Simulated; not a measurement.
## Vibrations at V_B-H2 in BN (F-43m)

Aim: the vibrational modes that V_B-H2 brings to BN (F-43m) at charge 0. Model: a cell of 64 host atoms with 1 B taken out and 2 H put in, relaxed beforehand.

Program: an electronic-structure code. Level of theory: plane-wave PAW DFT, r2SCAN; finite-displacement force constants among the atoms nearest to a defect, the others at rest. Results are calculated unless marked as measured.

## (1) Set-up

The cell holds 65 atoms: 31 B, 32 N and 2 H. Its edges and angles: a = 7.219 Å, b = 7.219 Å, c = 7.219 Å, α = 90.0°, β = 90.0°, γ = 90.0°. It derives from BN (space group F-43m). Nearest the centre at fractional (0.500, 0.500, 0.500): H64 at 0.73 Å, H65 at 0.74 Å, N46 at 1.69 Å, N53 at 1.69 Å, N8 at 1.70 Å, N31 at 1.71 Å, B42 at 2.53 Å, B50 at 2.53 Å.

Coordinates:

```xyz
65
Lattice="7.2195 0.0000 0.0000 0.0000 0.0000 -7.2195 0.0000 7.2195 0.0000" Properties=species:S:1:pos:R:3 pbc="T T T"
B    -0.0048    0.0022   -0.0056
B    -0.0090    1.8062   -1.8095
B     1.8003    1.8045    0.0019
B     1.8002   -0.0052   -1.8078
N     0.8935    2.7071   -0.8990
N     0.8935    0.8957   -2.7104
N     2.7036    0.8867   -0.8901
N     2.6405    2.6211   -2.6243
B    -0.0057    3.6119   -0.0056
B    -0.0034    5.4179   -1.8094
B     1.8003    5.4195   -0.0130
B     1.7861    3.6083   -1.7895
N     0.9002    6.3185   -0.9088
N     0.9046    4.5121   -2.7152
N     2.7039    4.5108   -0.9111
N     2.7039    6.3161   -2.7165
B    -0.0057    0.0023   -3.6154
B    -0.0034    1.8060   -5.4213
B     1.7862    1.7861   -3.6116
B     1.8002    0.0097   -5.4228
N     0.9046    2.7119   -4.5154
N     0.9002    0.9054   -6.3219
N     2.7039    0.9078   -4.5141
N     2.7039    2.7131   -6.3195
B    -0.0050    3.6120   -3.6153
B    -0.0090    5.4177   -5.4211
B     1.7862    5.4378   -3.6190
B     1.7862    3.6156   -5.4411
N     0.8936    6.3283   -4.5202
N     0.8935    4.5169   -6.3316
N     2.6406    4.6029   -4.6063
N     2.7036    6.3373   -6.3406
B     3.6011    0.0023   -0.0056
B     3.6011    1.7690   -1.7724
B     5.4145    1.8087   -0.0052
B     5.4144    0.0019   -1.8121
N     4.5058    2.7052   -0.9056
N     4.5057    0.9022   -2.7086
N     6.3166    0.9044   -0.9078
N     6.3166    2.7091   -2.7124
B     3.6090    3.6120   -0.0055
B     3.6081    5.4006   -1.8268
B     5.4144    5.4152   -0.0060
B     5.4072    3.6187   -1.8194
N     4.5176    6.3255   -0.9018
N     4.5937    4.5843   -2.6430
N     6.3271    4.5160   -0.8970
N     6.3271    6.3303   -2.7114
B     3.6090    0.0022   -3.6153
B     3.6085    1.8236   -5.4037
B     5.4071    1.8162   -3.6224
B     5.4144    0.0026   -5.4186
N     4.5933    2.6401   -4.5870
N     4.5176    0.8984   -6.3289
N     6.3271    0.8937   -4.5193
N     6.3271    2.7080   -6.3336
B     3.6010    5.4549   -5.4584
B     5.4073    5.4079   -3.6086
B     5.4072    3.6050   -5.4112
N     4.5058    6.3217   -4.5222
N     4.5058    4.5188   -6.3251
N     6.3166    4.5149   -4.5182
N     6.3166    6.3196   -6.3229
H     3.3432    3.1286   -3.1323
H     3.3437    4.0949   -4.0993
```

The cell's shortest repeat is 7.2 Å.

## (2) Vibrational modes, charge 0, moment 1

Forces under small displacements give the force constants. A mode that lives on the defect needs only the atoms around it, at up to six displacements each.

The 6 atoms nearest to the defect's starting centre are displaced in turn, the others stay at rest.

Contents of phon.q0_M1/input.yaml:

```yaml
crystal:
  lattice:
    - [7.21946078, 0.0, 0.0]
    - [0.0, 0.0, -7.21946078]
    - [0.0, 7.21946078, 0.0]
  atoms:
    - { symbol: B, position: [-0.00065990813, 0.00077592801, 0.00030975353] }
    - { symbol: B, position: [-0.0012456927, 0.25064854973, 0.25018195286] }
    - { symbol: B, position: [0.24936788927, -0.00025790579, 0.24994557967] }
    - { symbol: B, position: [0.24935525487, 0.25040846969, -0.00071640278] }
    - { symbol: "N", position: [0.12376632358, 0.12452256875, 0.3749696282] }
    - { symbol: "N", position: [0.12376896566, 0.37543438427, 0.12406400406] }
    - { symbol: "N", position: [0.3744908943, 0.12328995777, 0.12282605257] }
    - { symbol: "N", position: [0.36575014907, 0.36350838563, 0.3630598738] }
    - { symbol: B, position: [-0.00078780595, 0.00077339072, 0.50030333665] }
    - { symbol: B, position: [-0.00046820734, 0.25063089179, 0.75045255048] }
    - { symbol: B, position: [0.2493628851, 0.00180053186, 0.75068162855] }
    - { symbol: B, position: [0.24740404004, 0.24786574273, 0.49980497708] }
    - { symbol: "N", position: [0.12468791462, 0.12587836505, 0.87520932113] }
    - { symbol: "N", position: [0.1253014643, 0.37609857039, 0.62498825495] }
    - { symbol: "N", position: [0.3745236852, 0.12620626257, 0.6248134407] }
    - { symbol: "N", position: [0.37452343544, 0.37626932231, 0.87487626733] }
    - { symbol: B, position: [-0.00078453116, 0.5007862082, 0.00031230311] }
    - { symbol: B, position: [-0.00047278101, 0.75092374833, 0.25016332364] }
    - { symbol: B, position: [0.2474114146, 0.50026069408, 0.24740185947] }
    - { symbol: B, position: [0.24936061258, 0.75114057751, 0.00133854465] }
    - { symbol: "N", position: [0.12530193133, 0.62544815451, 0.37563546069] }
    - { symbol: "N", position: [0.12469103602, 0.87567212773, 0.12541547568] }
    - { symbol: "N", position: [0.37453241621, 0.62527002998, 0.1257445618] }
    - { symbol: "N", position: [0.37453212671, 0.87533757132, 0.3758088092] }
    - { symbol: B, position: [-0.00069672146, 0.50077189629, 0.50031030414] }
    - { symbol: B, position: [-0.00124294289, 0.75090388033, 0.75043587518] }
    - { symbol: B, position: [0.24741598474, 0.50127957919, 0.75321022462] }
    - { symbol: B, position: [0.24741339166, 0.7536752016, 0.50081645588] }
    - { symbol: "N", position: [0.12377129506, 0.62611542414, 0.87655942437] }
    - { symbol: "N", position: [0.12376630953, 0.8770232839, 0.62565799999] }
    - { symbol: "N", position: [0.36575797886, 0.63803899639, 0.63757325461] }
    - { symbol: "N", position: [0.37448715569, 0.87826231849, 0.87780191223] }
    - { symbol: B, position: [0.49880015807, 0.00077590969, 0.0003150551] }
    - { symbol: B, position: [0.49879914347, 0.24550194731, 0.24502781348] }
    - { symbol: B, position: [0.74998646182, 0.00071990243, 0.25053545047] }
    - { symbol: B, position: [0.74997783773, 0.25100749673, 0.00026356487] }
    - { symbol: "N", position: [0.62411445392, 0.12544187932, 0.37470671209] }
    - { symbol: "N", position: [0.62411136569, 0.37517493542, 0.12497046575] }
    - { symbol: "N", position: [0.87493873764, 0.125737174, 0.12526834264] }
    - { symbol: "N", position: [0.87494411826, 0.37570973808, 0.37524761355] }
    - { symbol: B, position: [0.49990447698, 0.00076793325, 0.50030866871] }
    - { symbol: B, position: [0.49978073862, 0.25303364258, 0.74805507028] }
    - { symbol: B, position: [0.74997809079, 0.00082609961, 0.75008028369] }
    - { symbol: B, position: [0.74897781289, 0.25201835516, 0.5012430115] }
    - { symbol: "N", position: [0.62574888985, 0.12491649006, 0.87617227057] }
    - { symbol: "N", position: [0.63629775981, 0.36609733127, 0.63499288513] }
    - { symbol: "N", position: [0.87638887569, 0.12425417961, 0.6255260695] }
    - { symbol: "N", position: [0.87639052934, 0.37556459999, 0.87683824573] }
    - { symbol: B, position: [0.49990266757, 0.50077300248, 0.00030592216] }
    - { symbol: B, position: [0.49983549241, 0.74849589807, 0.25259100636] }
    - { symbol: B, position: [0.74895561325, 0.50174892529, 0.25157457971] }
    - { symbol: B, position: [0.74997963356, 0.7505528838, 0.00036561136] }
    - { symbol: "N", position: [0.63623216499, 0.63537260234, 0.36569826515] }
    - { symbol: "N", position: [0.62574743524, 0.87664517699, 0.12444394276] }
    - { symbol: "N", position: [0.87638944016, 0.6259914311, 0.12378620743] }
    - { symbol: "N", position: [0.8763911642, 0.87729787451, 0.37510214643] }
    - { symbol: B, position: [0.49879462089, 0.75607055192, 0.75558744864] }
    - { symbol: B, position: [0.74898838602, 0.49984408768, 0.74907589498] }
    - { symbol: B, position: [0.74897305959, 0.74952307583, 0.49934178685] }
    - { symbol: "N", position: [0.62411655749, 0.62638476489, 0.87564745798] }
    - { symbol: "N", position: [0.62411175297, 0.87611596825, 0.62591521964] }
    - { symbol: "N", position: [0.87494522518, 0.62583841198, 0.62537357314] }
    - { symbol: "N", position: [0.87493754098, 0.87581864212, 0.87535176702] }
    - { symbol: H, position: [0.46308654576, 0.43386731019, 0.43336083096] }
    - { symbol: H, position: [0.46314866267, 0.56781707443, 0.56720525988] }
  host:
    repeats: [2, 2, 2]
    atoms:
      - { symbol: B, position: [0.0, 0.0, 0.0] }
      - { symbol: B, position: [0.0, 0.5, 0.5] }
      # ... 6 more atoms of the perfect host
basis:
  ecutwfc: 500
  xc_grid: 2
hamiltonian:
  xc: r2scan
kpoints:
  mp_grid: { grid: [1, 1, 1] }
magnetization:
  spin_polarized: true
  initial_magnetization: 1
  spin_locking: { lock_magnetization: hard }
scf:
  occupations: { method: fermi_dirac, width: 0.01 }
  max_iter: 80
output: {}
checkpoint:
  read: "../q0_M1.relax_smeared.run"
  write: "../phon.q0_M1.run"
  compress: false
  write_wavefunctions: false
  write_every: 100000
phonons:
  supercell: [1, 1, 1]
  displaced_sites: [7, 30, 45, 52, 63, 64]
```

On the command line:

```sh
$ dft run input.yaml --threads 4 --pin off --max-ram 8478MiB --backend cpu --events-out ev --progress --plain --runs-dir out
```

Numbers of over 12 decimals in the logs are rounded to 6 here.

Log:

```text
[... repeated set-up lines and file paths are left out, and long positions are rounded to six places ...]
Warning: basis.xc_grid 2: finite-displacement phonons take 5 at the least, and a number is run as typed, so the frequencies can be off [figures from the program's tests cut]
Warning: This run holds its total moment fixed (magnetization.spin_locking.lock_magnetization: hard) and mixes its density by anderson or broyden (scf.mixing.algorithm, typed or taken by auto). [...]
Engine: dft, aarch64-unknown-linux-gnu
Pseudopotentials: kind: paw
Pseudopotential: B, paw, valence charge 3, recommended cutoff 500 eV (meta_gga), B.paw
Pseudopotential: N, paw, valence charge 5, recommended cutoff 500 eV (meta_gga), N.paw
Pseudopotential: H, paw, valence charge 1, recommended cutoff 500 eV (meta_gga), H.paw
Functional definition: r2SCAN
  parameter k0 = 0.174
  parameter k1 = 0.065
  parameter a1 = 4.9479
  exchange = r2scan_x(k0 = k0, k1 = k1, a1 = a1)
  correlation = r2scan_c
Crystal: 65 atoms, lattice volume = 376.283 Å³
Basis set: ecut = 500 eV, 9627 PW (Γ), exchange–correlation on 108×108×108 points (8 copies of the dense FFT grid, shifted against one another)
Bands: 193, of which v1, the nominal top of the filled ones, is band 128 counted from 1 (127 counted from 0)
Symmetry: 1 space group operations
k-points: 1
Non-local potential: B, projectors of the file, l = 0: 2, l = 1: 2, l = 2: 1
Non-local potential: N, projectors of the file, l = 0: 2, l = 1: 2, l = 2: 1
Non-local potential: H, projectors of the file, l = 0: 2, l = 1: 1
PAW form: soft (Blöchl's): semilocal exchange-correlation on the pseudo side does not see the compensation charge
PAW frozen core: B, regenerated for the run's functional (the file was generated under x = pbe(κ = 0.804, μ = 0.219515), c = pbe(β = 0.066725))
PAW frozen core: N, regenerated for the run's functional (the file was generated under x = pbe(κ = 0.804, μ = 0.219515), c = pbe(β = 0.066725))
PAW one-centre angular grid: B, 302 points (default); XC on 160 Gauss nodes
PAW one-centre angular grid: N, 302 points (default); XC on 160 Gauss nodes
PAW one-centre angular grid: H, 302 points (default); XC on 160 Gauss nodes
Initial density: read from a saved state, or passed on in memory by an earlier SCF of this step, an earlier step, the calling program or the single point that the run made first
Stability of the state it starts from, as read at its close in the collinear treatment: not read, because the mixer in use, unlike msr1, does not test its closes by its own steps (another_mixer); its run was given moments
Starting moments: Σ|m| = 1 μB on 65 of 65 sites; this step starts from the density that it was given
Initial wavefunctions: those read from a saved state, or passed on in memory by an earlier step or the calling program
Functional: x = r2scan, c = r2scan; τ floored in thin density (d = 2e-4 eV/Å³)
iter 1 solved again at ethr=1.00e-12 eV; its pass at ethr=3.10e-3 eV (dr2=2.55e-9 eV) is discarded
SCF iter   1: F=—  HF=-17276.408368 eV  |F-HF|=—  |Δ(HF+E_count)|=         —  Δρ=6.05e-7 (↑5.86e-7 ↓6.05e-7)  dr2=2.51e-9  dr2_τ=5.74e-11  dr2_m=1.19e-11  M=1.000 μB ∫|m|=1.229 μB  β_m=1.20  ethr=1.00e-12  ⟨swp⟩=4.0  Hψ=1320  notcnv=0
preconditioner: auto → Resta (q_TF=auto, 2.557 Å⁻¹)  ε∞=3.6  [insulator: Δε(μ)=0.807 eV  Ē_g=18.977 eV  σ=0.010 eV  W_gap=1.00  n_scr=92 (ndim 8)  ℏωp=30.6 eV  f_vac=0.000  D(μ)=0.00/eV (n_scr^D=0)  ε∞_Penn≈3.6]
spin=Collinear: Resta preconditioning applied to the charge; magnetization (m = ρ↑ − ρ↓) channel mixes plain (no charge-response kernel on spin).
SCF iter   2: F=—  HF=-17276.408368 eV  |F-HF|=—  |Δ(HF+E_count)|=  5.17e-10  Δρ=4.42e-7 (↑4.35e-7 ↓4.42e-7)  dr2=1.36e-9  dr2_τ=3.65e-11  dr2_m=1.35e-12  M=1.000 μB ∫|m|=1.229 μB  β_m=1.20  ethr=1.00e-12  ⟨swp⟩=1.0  Hψ=386  notcnv=0  κ⁻¹=1.0e0(r=1)
[...]
SCF 34 converged in 7 iterations: F = -17276.408264 eV  dr2 = 1.92e-12
[...]
SCF 35 converged in 12 iterations: F = -17276.408262 eV  dr2 = 1.56e-12
[...]
SCF 36 converged in 7 iterations: F = -17276.408269 eV  dr2 = 2.17e-12
[...]
SCF 37 converged in 12 iterations: F = -17276.408257 eV  dr2 = 1.57e-12
[...]
SCF 38 converged in 7 iterations: F = -17276.408274 eV  dr2 = 1.89e-12
SCF converged after 2 iterations
Stability not checked: this state was not tested for a lower state beside it, because the mixer in use, unlike msr1, does not test its closes by its own steps (another_mixer; see scf.mixing.algorithm and scf.lower_state_search)
Magnetization: 1.0000 μB (128.0000 up, 127.0000 down)
Absolute magnetization: 1.2315 μB (∫|ρ↑−ρ↓|, with the PAW one-centre terms)
Spin contamination: 0.0054 ħ² per cell (⟨S²⟩ above its minimum at these occupations)
Per-site moments (μB) at R_I (Å): [(-0.000407969, 0.643590), (-0.000892227, 0.642430), (-0.000373904, 0.641801), [... 62 left out ...]
Free energy (F): -17276.408368 eV
Harris-Foulkes:  -17276.408368 eV  (|F-HF|=3.64e-12)
Internal energy: -17276.408368 eV  (E = F + TS)
E sigma→0 (E₀):  -17276.408368 eV
Fermi energy:    11.611735 (↑ 13.610625, ↓ 11.605218) eV
--- Per-component energies (eV) ---
  E_band       = 671.252104
  E_kinetic    = 5955.211250
  E_local      = -5724.352358  (includes V_loc(G=0)·N_el)
  E_nonlocal   = 1783.149695
  E_hartree    = 1626.718275
  E_xc         = -2943.759117
  E_vxc        = -4077.150757  (∫ρ·V_xc dr)
  E_paw        = -6627.070573  (= ΣΔE_a)
  E_vpaw       = -742.706051  (= ΣTr[D̂ρ^β])
  E_aug_tail   = -0.000397  (compensation charges beyond the density's cutoff)
  E_vtau       = 223.664172  (kinetic-family band-sum trace: ∫τ·v_τ [+ j·A + Jᵃ·Aᵃ] dr)
  E_ewald      = -11344.787373
  E_core_change = -1.517771  (= ΣΔE_core)
  E_smearing   = -0.000000  (= −TS)
  E_closure    = 0.000000  (closes the sum)
  Σ components = -17276.408368   (vs F -17276.408368, Δ=0.00e0)
--- Forces (eV/Å), atoms counted from 1 ---
  atom   1  B     -0.00020406     0.00013663    -0.00023573
  atom   2  B      0.00002471    -0.00009892    -0.00010809
  [... 5 atoms left out ...]
  atom   8  N     -0.00617505    -0.00378538     0.00268853
  [... 22 atoms left out ...]
  atom  31  N     -0.00573434     0.00249480    -0.00339821
  [... 10 atoms left out ...]
  atom  42  B      0.00436693    -0.00185986    -0.00090553
  [... 1 atom left out ...]
  atom  44  B      0.00055032     0.00623667    -0.00023779
  [... 1 atom left out ...]
  atom  46  N     -0.00177726    -0.00140518    -0.00348782
  [... 3 atoms left out ...]
  atom  50  B     -0.00345779    -0.00123862     0.00076087
  atom  51  B      0.00270301    -0.00234111    -0.00031404
  [... 1 atom left out ...]
  atom  53  N      0.00391858     0.00237941    -0.00629543
  [... 10 atoms left out ...]
  atom  64  H      0.00187879     0.00225053    -0.00256245
  atom  65  H      0.00084049    -0.00296066     0.00414128
  max |Σ_I F_I| component: 9.89e-3 eV/Å
--- Band table (eV) ---
  k-point 0 ↑: bands = ["-10.4594", "-8.5761", "-8.5404", "-8.4278", [... 185 left out ...] "24.3716", "24.4739", "24.5101", "24.6105"]
  k-point 0 ↓: bands = ["-10.4345", "-8.5682", "-8.5225", "-8.4064", [... 185 left out ...] "24.3769", "24.4916", "24.5394", "24.6733"]
--- Phonons: 36 displaced members + reference (amplitude 0.0025 Å, Σ member SCF iterations 311) ---
  symmetry images taken by strict's conditions (phonons.symmetry_images: auto; settled by no image being taken that strict refuses)
  force constants formed among 6 of 65 sites (N 7, N 30, N 45, N 52, H 63, H 64); the other 59 at rest. The modes move the named sites alone.
  the frequencies, the zero-point energy and the sums are of the block with the acoustic sum rule laid on its rows. Row sums over every site: 2.5e-1 eV/Å² at the most
  transpose residual: 2.6e-4 eV/Å²
  largest component of a force at the reference: 6.3e-3 eV/Å on a named site, 6.2e-3 eV/Å on a site at rest
  frequencies among the named sites at Γ of the cell (cm⁻¹): 546.68 657.86 668.59 709.55 761.86 775.93 794.46 854.57 872.83 876.52 895.01 897.50 1016.29 1097.88 1177.52 1527.68 3473.66 3591.28
  unstable modes among the named sites: 0
  frequencies as built, with no sum rule (cm⁻¹): 541.92 653.96 668.66 709.17 761.16 775.91 794.06 854.41 872.57 876.32 893.05 895.50 1016.26 1097.85 1176.49 1526.89 3473.12 3590.73
  zero-point energy: 1.313965 eV/cell   skipped modes (ω ≤ 0): 0
  not written: the harmonic force-constant file, the file of eigenvectors (these modes' are written with the force constants), the density of states and the dispersion, which are of every site
```

It took 4.5 min on 4 threads of Arm Neoverse V2, shared host; peak memory 1 GiB.

In the SCF lines HF is the Harris–Foulkes energy and dr2 the Hartree energy of the density residual, in eV; the loop may stop once dr2 is under the threshold and the program's other checks hold. Hψ counts applications of the Hamiltonian.

Frequencies (cm⁻¹): 547, 658, 669, 710, 762, 776, 794, 855, 873, 877, 895, 898, 1016, 1098, 1178, 1528, 3474, 3591.

The highest modes, neighbours within 0.3 cm⁻¹ together, with the atoms that hold the largest share of the mass-weighted motion:

```
mode (cm⁻¹)  modes  mostly on  share
       3591      1  2 H atoms   0.95
       3474      1  2 H atoms   0.93
       1528      1  2 H atoms   0.95
       1178      1  2 H atoms   0.86
       1098      1  2 H atoms   0.71
       1016      1  2 N atoms   0.51
        898      1  2 N atoms   0.98
        895      1  2 N atoms   0.96
        877      1  2 N atoms   0.97
        873      1  2 N atoms   0.99
        855      1  2 N atoms   0.96
        794      1  2 N atoms   0.88
```

Displacements in the mode at 3591 cm⁻¹, the longest set to 1:

```
atom      x      y      z
 H64   0.63   0.55  -0.55
 H65   0.63  -0.55   0.55
  N8  -0.04  -0.03   0.03
 N31  -0.04   0.03  -0.03
```

The same force constants with one atom's mass changed (harmonic; one of equivalent atoms and modes; a selection: the three modes with most weight on each atom were tried, and rows pass where the shift fits the atom's share).

```
atom  mass (u)  new mass (u)  mode (cm⁻¹)  with the new mass (cm⁻¹)  old over new
 N46    14.007        15.000          547                       537         1.018
```

## (3) Results

```json
{
 "atoms displaced": "6",
 "highest modes": "3591, 3474, 1528, 1178 cm⁻¹",
 "highest mode lies on": "2 H atoms, share 0.95"
}
```

**Reading.** The highest mode among the displaced atoms lies at 3591 cm⁻¹, with a share of 0.95 on 2 H atoms. More than 3 % above the host's highest zone-centre mode (1274 cm⁻¹, from a linear-response run of the host's unit cell, which may be at another functional or a lower cutoff, so it is good to some per cent) lie 3591 cm⁻¹ (2 H atoms), 3474 cm⁻¹ (2 H atoms), 1528 cm⁻¹ (2 H atoms). A mode above the host's spectrum can't spread into the crystal, and holding atoms can only lower the highest mode, so that one is local unless the host has higher modes off the zone centre. In the relaxed cell the nearest neighbours of H64 are N8 at 1.00 Å, H65 at 1.37 Å and B34 at 1.94 Å. The highest mode is shared by several hydrogen atoms, so no shift for one replaced atom is given for it. Limits: harmonic modes at zero temperature, the far atoms held, one cell of 65 atoms sampled at the zone centre, and r2SCAN's own bond lengths, which move frequencies by a few per cent. The run warns that the grid of the exchange–correlation energy is coarse for finite displacements.

[Logs are printed without paths, hosts, clocks, repeated set-up lines and the standing remarks that a program may print on its own settings, such as how far it seeks lower states.]

[Hosts, paths, dates, database ids (printed as entryN), source tags and the programs' standing remarks are cut or masked in the printed files.]

[For some hosts the program warned that the k-mesh of the response run may be too coarse for force constants and the static dielectric constant; such warnings are not shown here.]
